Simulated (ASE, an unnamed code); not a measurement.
# Li-Al alloy (310) slab with Au (62 atoms): cheaper and dearer calculations compared, part 2 of 3

One fixed geometry of Li-Al alloy (310) slab with Au (62 atoms) is solved on a ladder of settings. A setting counts as converged where the r.m.s. difference of forces stays under 1 % of the r.m.s. force.

unnamed code; Kohn-Sham DFT, PBE+D3(BJ), PAW (set soft_2, large core), plane waves.

The cell: 45 Li, 9 Al and 8 Au. The host structure and its lattice constant were typed by rule, without a check against the phase diagram. Beside vacuum, support functions can miss their usual error bounds without a warning. The levels lack spin–orbit coupling.

So far. Step 3 (Functional RPBE+D3(BJ)): Forces differ from the reference by 145 meV/Å r.m.s., 55 % of their size. Step 4 (Functional r2SCAN+D3(BJ) (small core, 500 eV)): Forces differ from the reference by 39 meV/Å r.m.s., 15 % of their size. It took 3.8 min and 12 cycles; the reference's time can't be set against it, since the two runs asked for unlike analyses.

### 5. Cutoff 500 eV

A higher cutoff tests whether the basis of the reference is converged. It goes from 420 to 500 eV.

This step: Kohn-Sham DFT, PBE+D3(BJ), PAW (set soft_2, large core), plane waves (unnamed code).

input.yaml reads:

```yaml
crystal:
  lattice:
    - [10.53, 0.0, 0.0]
    - [-3.51, 11.09959, 0.0]
    - [0.0, 0.0, 23.217]
  atoms:
    [... the 62 atom lines of step 2 ...]
kpoints:
  mp_grid: { grid: [2, 2, 1] }
hamiltonian:
  xc: pbe
  dispersion: d3bj
  pseudopotentials: { kind: paw, core: large }
scf:
  occupations: { method: cold, width: 0.15 }
output:
  forces: true
  populations: true
  dos:
    method: { smearing: { sigma: 0.1 } }
    de: 0.1
    projected:
      site_lists:
        Al: [Al]
        Au: [Au]
        Li: [Li]
        slab: [0, 1, 2, 3, 4, 5, 6, 7, 8, 9, 10, 11, 12, 13, 14, 15, 16, 17, 18, 19, 20, 21, 22, 23, 24, 25, 26, 27, 28, 29, 30, 31, 32, 33, 34, 35, 36, 37, 38, 39, 40, 41, 42, 43, 44, 45, 46, 47, 48, 49, 50, 51, 52, 53]
        Au_adsorbates: [54, 55, 56, 57, 58, 59, 60, 61]
  eigenvalues: true
basis:
  ecutwfc: "500 eV"
```

Started as:

```bash
$ dft run input.yaml --threads 4 --pin off --max-ram 8192MiB --backend cpu --events-out ev --progress --plain --runs-dir out
```

Output:

```text
[...]
Crystal: 62 atoms, lattice volume = 2713.572 Å³
Basis set: ecut = 500 eV, 68853 PW (Γ), exchange–correlation on 160×180×360 points (8 copies of the dense FFT grid, shifted against one another)
Bands: 187, of which v1, the nominal top of the filled ones, is band 125 counted from 1 (124 counted from 0)
Symmetry: 1 space group operations
[...]
k-points: 4
[...]
SCF iter   1: F=—  HF=-98860.770287 eV  |F-HF|=—  |Δ(HF+E_count)|=         —  Δρ=1.99e-2  dr2=8.54e1  ethr=3.10e-3  ⟨swp⟩=13.8  Hψ=4856  notcnv=0
[...]
SCF iter  12: F=—  HF=-98851.469494 eV  |F-HF|=—  |Δ(HF+E_count)|=   7.39e-7  S|Δr|=    0.00e0  Δρ=1.78e-6  dr2=2.10e-7  ethr=6.68e-10  ⟨swp⟩=2.0  Hψ=886  notcnv=0  defer=190
SCF iter  13: F=-98851.469494 eV  HF=-98851.469494 eV  |F-HF|=4.21e-8  |Δ(HF+E_count)|=   1.25e-7  S|Δr|=    0.00e0  Δρ=1.14e-6  dr2=9.08e-8  ethr=4.00e-11  ⟨swp⟩=23.8  Hψ=4700  notcnv=0
SCF 1 converged in 13 iterations: F = -98851.469494 eV  dr2 = 9.08e-8
[...]
SCF converged after 13 iterations
[...]
Free energy (F): -98851.469494 eV
[...]
Internal energy: -98851.475525 eV  (E = F + TS)
E sigma→0 (E₀):  -98851.471505 eV
Entropy (-TS):   0.006030 eV (0.097 meV/atom)
Fermi energy:    -0.645273 eV
[...]
Σ components = -98851.469494   (vs F -98851.469494, Δ=0.00e0)
--- Forces (eV/Å), atoms counted from 1 ---
  atom   1  Li    -0.04605521     0.29596243     0.26266354
  atom   2  Li     0.07252307    -0.07710619     0.31563755
  atom   3  Li    -0.08499801     0.11931132    -0.04878932
  atom   4  Al    -0.05575528     0.10875742    -0.09890307
[...]
atom  62  Au    -0.12100131     0.03570213    -0.85465693
  max |Σ_I F_I| component: 1.15e-4 eV/Å
--- Band table (eV) ---
[...]
--- Löwdin populations: 62 sites ---
  site symbol       q [e]
     0     Li      2.5811
     1     Li      2.5408
     2     Li      2.6684
[...]
61     Au     11.2310
  spilling = 0.017539 (of n_electrons = 250.000000)
```

Run time: 2 min. Hardware: 4 threads of Arm Neoverse V2, shared host; peak memory 5.3 GiB; 7.6 min of CPU time.

Forces differ from the reference by 0.057 meV/Å r.m.s., 0.022 % of their size, well within a tolerance of 1 %; the energy by -0.28 meV/atom.

### 6. Small-core PAW

Another set of potentials is tried, to see how much of the result hangs on them. The valence count goes from 250 to 314 electrons, so the frozen core changes too.

This step: Kohn-Sham DFT, PBE+D3(BJ), PAW (set soft_2), plane waves (unnamed code).

input.yaml, as its differences from that of step 5:

```diff
@@ -12,3 +12,3 @@
   dispersion: d3bj
-  pseudopotentials: { kind: paw, core: large }
+  pseudopotentials: { kind: paw }
 scf:
@@ -19,3 +19,3 @@
   dos:
-    method: { smearing: { sigma: 0.1 } }
+    method: { smearing: { sigma: 0.08 } }
     de: 0.1
@@ -29,3 +29 @@
   eigenvalues: true
-basis:
-  ecutwfc: "500 eV"
```

Output:

```text
[...]
Crystal: 62 atoms, lattice volume = 2713.572 Å³
Basis set: ecut = 420 eV, 53037 PW (Γ), exchange–correlation on 144×160×320 points (8 copies of the dense FFT grid, shifted against one another)
Bands: 219, of which v1, the nominal top of the filled ones, is band 157 counted from 1 (156 counted from 0)
Symmetry: 1 space group operations
[...]
k-points: 4
[...]
SCF iter   1: F=—  HF=-119243.993090 eV  |F-HF|=—  |Δ(HF+E_count)|=         —  Δρ=4.46e-3  dr2=3.38e1  ethr=1.77e-3  ⟨swp⟩=11.2  Hψ=4969  notcnv=0
[...]
SCF iter  10: F=—  HF=-119242.764131 eV  |F-HF|=—  |Δ(HF+E_count)|=   2.44e-8  S|Δr|=    0.00e0  Δρ=1.71e-6  dr2=1.69e-7  ethr=6.35e-10  ⟨swp⟩=2.0  Hψ=985  notcnv=0  defer=49
SCF iter  11: F=-119242.764131 eV  HF=-119242.764131 eV  |F-HF|=3.43e-9  |Δ(HF+E_count)|=   8.49e-8  S|Δr|=    0.00e0  Δρ=8.32e-7  dr2=4.46e-8  ethr=3.18e-11  ⟨swp⟩=19.5  Hψ=4765  notcnv=0
SCF 1 converged in 11 iterations: F = -119242.764131 eV  dr2 = 4.46e-8
[...]
SCF converged after 11 iterations
[...]
Free energy (F): -119242.764131 eV
[...]
Internal energy: -119242.770181 eV  (E = F + TS)
E sigma→0 (E₀):  -119242.766148 eV
Entropy (-TS):   0.006050 eV (0.098 meV/atom)
Fermi energy:    -0.408861 eV
[...]
Σ components = -119242.764131   (vs F -119242.764131, Δ=0.00e0)
--- Forces (eV/Å), atoms counted from 1 ---
  atom   1  Li    -0.04608345     0.29593132     0.26263439
  atom   2  Li     0.07258747    -0.07711344     0.31564998
  atom   3  Li    -0.08500846     0.11933851    -0.04880083
  atom   4  Al    -0.05568081     0.10881466    -0.09880842
[...]
atom  62  Au    -0.12121929     0.03622000    -0.85503810
  max |Σ_I F_I| component: 3.59e-5 eV/Å
--- Band table (eV) ---
[...]
--- Löwdin populations: 62 sites ---
  site symbol       q [e]
     0     Li      2.5810
     1     Li      2.5408
     2     Li      2.6684
[...]
61     Au     19.2272
  spilling = 0.014040 (of n_electrons = 314.000000)
```

Wall time 96 s (4 threads); peak memory 6.5 GiB.

Forces differ from the reference by 0.47 meV/Å r.m.s., 0.18 % of their size.

### 7. Support functions low

The cell is solved in localised support functions.

This step: Kohn-Sham DFT, PBE+D3(BJ), PAW (set soft_2, large core), localised support functions (low) (unnamed code).

input.yaml, the sections that differ from step 6:

```yaml
hamiltonian:
  xc: pbe
  dispersion: d3bj
  pseudopotentials: { kind: paw, core: large }
scf:
  occupations: { method: cold, width: 0.15 }
  eigensolver: { kind: { support_functions: { accuracy: low } } }
  mixing: { beta: 0.2 }
  max_iter: 150
output:
  forces: true
# crystal, kpoints: as in step 6
```

Output:

```text
Warning: scf.eigensolver.kind.support_functions: disabling space-group detection — the functions' gradient is summed over unrotated k-points, so no spatial operation reduces the k-mesh or symmetrises the density; time reversal is kept, so that k and −k are solved as one point where they differ and the mesh holds both, and exact exchange and, on two spinor components, a DFT+U term hold to it where the run has them: [...]
settings of this run that can trade accuracy for cost: scf.eigensolver.kind.support_functions; scf.eigensolver.kind.support_functions.accuracy: low [...]
[...]
Crystal: 62 atoms, lattice volume = 2713.572 Å³
Basis set: ecut = 420 eV, 53037 PW (Γ), exchange–correlation on 144×160×320 points (8 copies of the dense FFT grid, shifted against one another)
Bands: 150, of which v1, the nominal top of the filled ones, is band 125 counted from 1 (124 counted from 0)
Symmetry: 1 space group operations
k-points: 4
[...]
SCF iter   1: F=—  HF=-98850.453198 eV  |F-HF|=—  |Δ(HF+E_count)|=         —  Δρ=1.57e-2  dr2=7.91e1  ethr=1.00e-1
[...]
SCF iter  14: F=—  HF=-98851.483041 eV  |F-HF|=—  |Δ(HF+E_count)|=   2.57e-4  S|Δr|=    0.00e0  Δρ=3.37e-5  dr2=7.15e-5  ethr=4.48e-8  κ⁻¹=4.5e-6(r=7)
SCF iter  15: F=-98851.483194 eV  HF=-98851.483193 eV  |F-HF|=1.30e-6  |Δ(HF+E_count)|=   1.53e-4  S|Δr|=    0.00e0  Δρ=1.42e-5  dr2=1.04e-5  ethr=2.86e-8
SCF 1 converged in 15 iterations: F = -98851.485982 eV  dr2 = 1.04e-5
[...]
SCF converged after 15 iterations
[...]
Free energy (F): -98851.485982 eV
[...]
Internal energy: -98851.492110 eV  (E = F + TS)
E sigma→0 (E₀):  -98851.488025 eV
Entropy (-TS):   0.006128 eV (0.099 meV/atom)
Fermi energy:    -0.645269 eV
[...]
Σ components = -98851.485982   (vs F -98851.485982, Δ=0.00e0)
--- Forces (eV/Å), atoms counted from 1 ---
  atom   1  Li    -0.04601676     0.29598618     0.26279939
  atom   2  Li     0.07236197    -0.07704309     0.31570688
  atom   3  Li    -0.08503518     0.11948909    -0.04877308
  atom   4  Al    -0.05565045     0.10873675    -0.09888960
[...]
atom  62  Au    -0.12103070     0.03576467    -0.85503028
  max |Σ_I F_I| component: 2.72e-3 eV/Å
--- Band table (eV) ---
[...]
guard bands above this table: 18 of the run's 150 bands (output.publish_guard_bands: true publishes all)
[...]
```

Elapsed: 2.6 min, on 4 threads; peak memory 4.1 GiB.

The program notes that the band table was not solved further than the SCF left it and it switched symmetry off.

Keys that differ from the reference: support_functions.accuracy = "low", scf.max_iter = 150 and scf.mixing.beta = 0.2.

Forces differ from the reference by 0.21 meV/Å r.m.s., 0.078 % of their size, well within a tolerance of 1 %; the energy by -0.54 meV/atom. It took 2.6 min and 15 cycles; the reference's time can't be set against it, since the two runs asked for unlike analyses.

### 8. Accuracy high

The program's preset is set to high. The cutoff stays at 420 eV, so this doesn't test the plane-wave basis.

This step: Kohn-Sham DFT, PBE+D3(BJ), PAW (set soft_2, large core), plane waves (unnamed code).

input.yaml, the sections that differ from step 7:

```yaml
scf:
  occupations: { method: cold, width: 0.15 }
output:
  forces: true
  populations: true
  dos:
    method: { smearing: { sigma: 0.08 } }
    de: 0.1
    projected:
      site_lists:
        Al: [Al]
        Au: [Au]
        Li: [Li]
        slab: [0, 1, 2, 3, 4, 5, 6, 7, 8, 9, 10, 11, 12, 13, 14, 15, 16, 17, 18, 19, 20, 21, 22, 23, 24, 25, 26, 27, 28, 29, 30, 31, 32, 33, 34, 35, 36, 37, 38, 39, 40, 41, 42, 43, 44, 45, 46, 47, 48, 49, 50, 51, 52, 53]
        Au_adsorbates: [54, 55, 56, 57, 58, 59, 60, 61]
  eigenvalues: true
accuracy: high
# crystal, kpoints, hamiltonian: as in step 7
```

Output:

```text
[...]
Crystal: 62 atoms, lattice volume = 2713.572 Å³
Basis set: ecut = 420 eV, 53037 PW (Γ), exchange–correlation on 162×180×360 points (8 copies of the dense FFT grid, shifted against one another)
Bands: 187, of which v1, the nominal top of the filled ones, is band 125 counted from 1 (124 counted from 0)
Symmetry: 1 space group operations
[...]
k-points: 4
[...]
SCF iter   1: F=—  HF=-98860.755665 eV  |F-HF|=—  |Δ(HF+E_count)|=         —  Δρ=2.00e-2  dr2=8.54e1  ethr=3.10e-3  ⟨swp⟩=13.5  Hψ=4926  notcnv=0
[...]
SCF iter  12: F=—  HF=-98851.452271 eV  |F-HF|=—  |Δ(HF+E_count)|=   7.84e-7  S|Δr|=    0.00e0  Δρ=1.74e-6  dr2=2.06e-7  ethr=6.61e-10  ⟨swp⟩=2.0  Hψ=891  notcnv=0  defer=190
SCF iter  13: F=-98851.452271 eV  HF=-98851.452271 eV  |F-HF|=3.63e-8  |Δ(HF+E_count)|=   1.15e-7  S|Δr|=    0.00e0  Δρ=1.09e-6  dr2=8.14e-8  ethr=4.00e-11  ⟨swp⟩=24.2  Hψ=4676  notcnv=0
SCF 1 converged in 13 iterations: F = -98851.452271 eV  dr2 = 8.14e-8
[...]
SCF converged after 13 iterations
[...]
Free energy (F): -98851.452271 eV
[...]
Internal energy: -98851.458302 eV  (E = F + TS)
E sigma→0 (E₀):  -98851.454281 eV
Entropy (-TS):   0.006030 eV (0.097 meV/atom)
Fermi energy:    -0.645210 eV
[...]
Σ components = -98851.452271   (vs F -98851.452271, Δ=0.00e0)
--- Forces (eV/Å), atoms counted from 1 ---
  atom   1  Li    -0.04605109     0.29594201     0.26263068
  atom   2  Li     0.07256585    -0.07711547     0.31561831
  atom   3  Li    -0.08499101     0.11932059    -0.04880117
  atom   4  Al    -0.05570776     0.10877108    -0.09884376
[...]
atom  62  Au    -0.12105219     0.03579048    -0.85466847
  max |Σ_I F_I| component: 1.01e-4 eV/Å
--- Band table (eV) ---
[...]
--- Löwdin populations: 62 sites ---
  site symbol       q [e]
     0     Li      2.5811
     1     Li      2.5408
     2     Li      2.6684
[...]
61     Au     11.2309
  spilling = 0.017535 (of n_electrons = 250.000000)
```

It took 92 s on 4 threads; peak memory 6.4 GiB.

Forces differ from the reference by 0.002 meV/Å r.m.s., 7.0e-4 % of their size.

### 9. Dispersion D4

One dispersion term is swapped for another; the reference holds D3(BJ). Such a term doesn't depend on the density, so the levels stay.

This step: Kohn-Sham DFT, PBE+D4, PAW (set soft_2, large core), plane waves (unnamed code).

input.yaml, as its differences from that of step 8:

```diff
@@ -11,4 +11,4 @@
   xc: pbe
-  dispersion: d3bj
   pseudopotentials: { kind: paw, core: large }
+  dispersion: d4
 scf:
@@ -17,5 +17,5 @@
   forces: true
-  populations: true
+  populations: intrinsic
   dos:
-    method: { smearing: { sigma: 0.08 } }
+    method: { smearing: { sigma: 0.1 } }
     de: 0.1
@@ -29,2 +29 @@
   eigenvalues: true
-accuracy: high
```

Output:

```text
[...]
Crystal: 62 atoms, lattice volume = 2713.572 Å³
Basis set: ecut = 420 eV, 53037 PW (Γ), exchange–correlation on 144×160×320 points (8 copies of the dense FFT grid, shifted against one another)
Bands: 187, of which v1, the nominal top of the filled ones, is band 125 counted from 1 (124 counted from 0)
Symmetry: 1 space group operations
[...]
k-points: 4
[...]
SCF iter   1: F=—  HF=-98854.633238 eV  |F-HF|=—  |Δ(HF+E_count)|=         —  Δρ=2.00e-2  dr2=8.54e1  ethr=3.10e-3  ⟨swp⟩=13.5  Hψ=4926  notcnv=0
[...]
SCF iter  12: F=—  HF=-98845.330161 eV  |F-HF|=—  |Δ(HF+E_count)|=   8.43e-7  S|Δr|=    0.00e0  Δρ=1.77e-6  dr2=2.10e-7  ethr=6.81e-10  ⟨swp⟩=2.0  Hψ=886  notcnv=0  defer=189
SCF iter  13: F=-98845.330161 eV  HF=-98845.330161 eV  |F-HF|=3.21e-8  |Δ(HF+E_count)|=   1.22e-7  S|Δr|=    0.00e0  Δρ=1.09e-6  dr2=8.06e-8  ethr=4.00e-11  ⟨swp⟩=24.2  Hψ=4672  notcnv=0
WARN: dispersion: an atom stands within reach of a switch of its C6 between two reference coordination numbers of its element: through that C6 alone, e_disp changes by 0.025 eV or more while the distances to its neighbours run over a stretch of 0.05 Å that contains this geometry (sites counted from 0 in the run's list of atoms or, [...]
SCF 1 converged in 13 iterations: F = -98845.330161 eV  dr2 = 8.06e-8
[...]
SCF converged after 13 iterations
[...]
Free energy (F): -98845.330161 eV
[...]
Internal energy: -98845.336191 eV  (E = F + TS)
E sigma→0 (E₀):  -98845.332171 eV
Entropy (-TS):   0.006030 eV (0.097 meV/atom)
Fermi energy:    -0.645211 eV
[...]
Σ components = -98845.330161   (vs F -98845.330161, Δ=0.00e0)
--- Forces (eV/Å), atoms counted from 1 ---
  atom   1  Li    -0.04721116     0.29673455     0.22417339
  atom   2  Li     0.07171531    -0.07397175     0.28450347
  atom   3  Li    -0.08479657     0.12079178    -0.07291073
  atom   4  Al    -0.05318884     0.09852234    -0.11056013
[...]
atom  62  Au    -0.12440620     0.03825291    -0.82143525
  max |Σ_I F_I| component: 1.03e-4 eV/Å
--- Band table (eV) ---
[...]
--- intrinsic populations: 62 sites ---
  site symbol       q [e]
     0     Li      2.6302
     1     Li      2.5707
     2     Li      2.7131
[...]
61     Au     11.3167
  spilling = -0.000000 (of n_electrons = 250.000000)
```

Wall time 92 s (4 threads); peak memory 6.1 GiB; 6 min of CPU time.

The program notes that the dispersion model switches parameters near this geometry.

Forces differ from the reference by 14 meV/Å r.m.s., 5.4 % of their size. The program warns that the dispersion model switches parameters near this geometry, so part of the change in forces and pressure may be an artefact.

[end of part 2 of 3]

[Logs are printed without paths, hosts, clocks, repeated set-up lines and the standing remarks that a program may print on its own settings, such as how far it seeks lower states.]

[Hosts, paths, dates, database ids (printed as entryN), source tags and the programs' standing remarks are cut or masked in the printed files.]
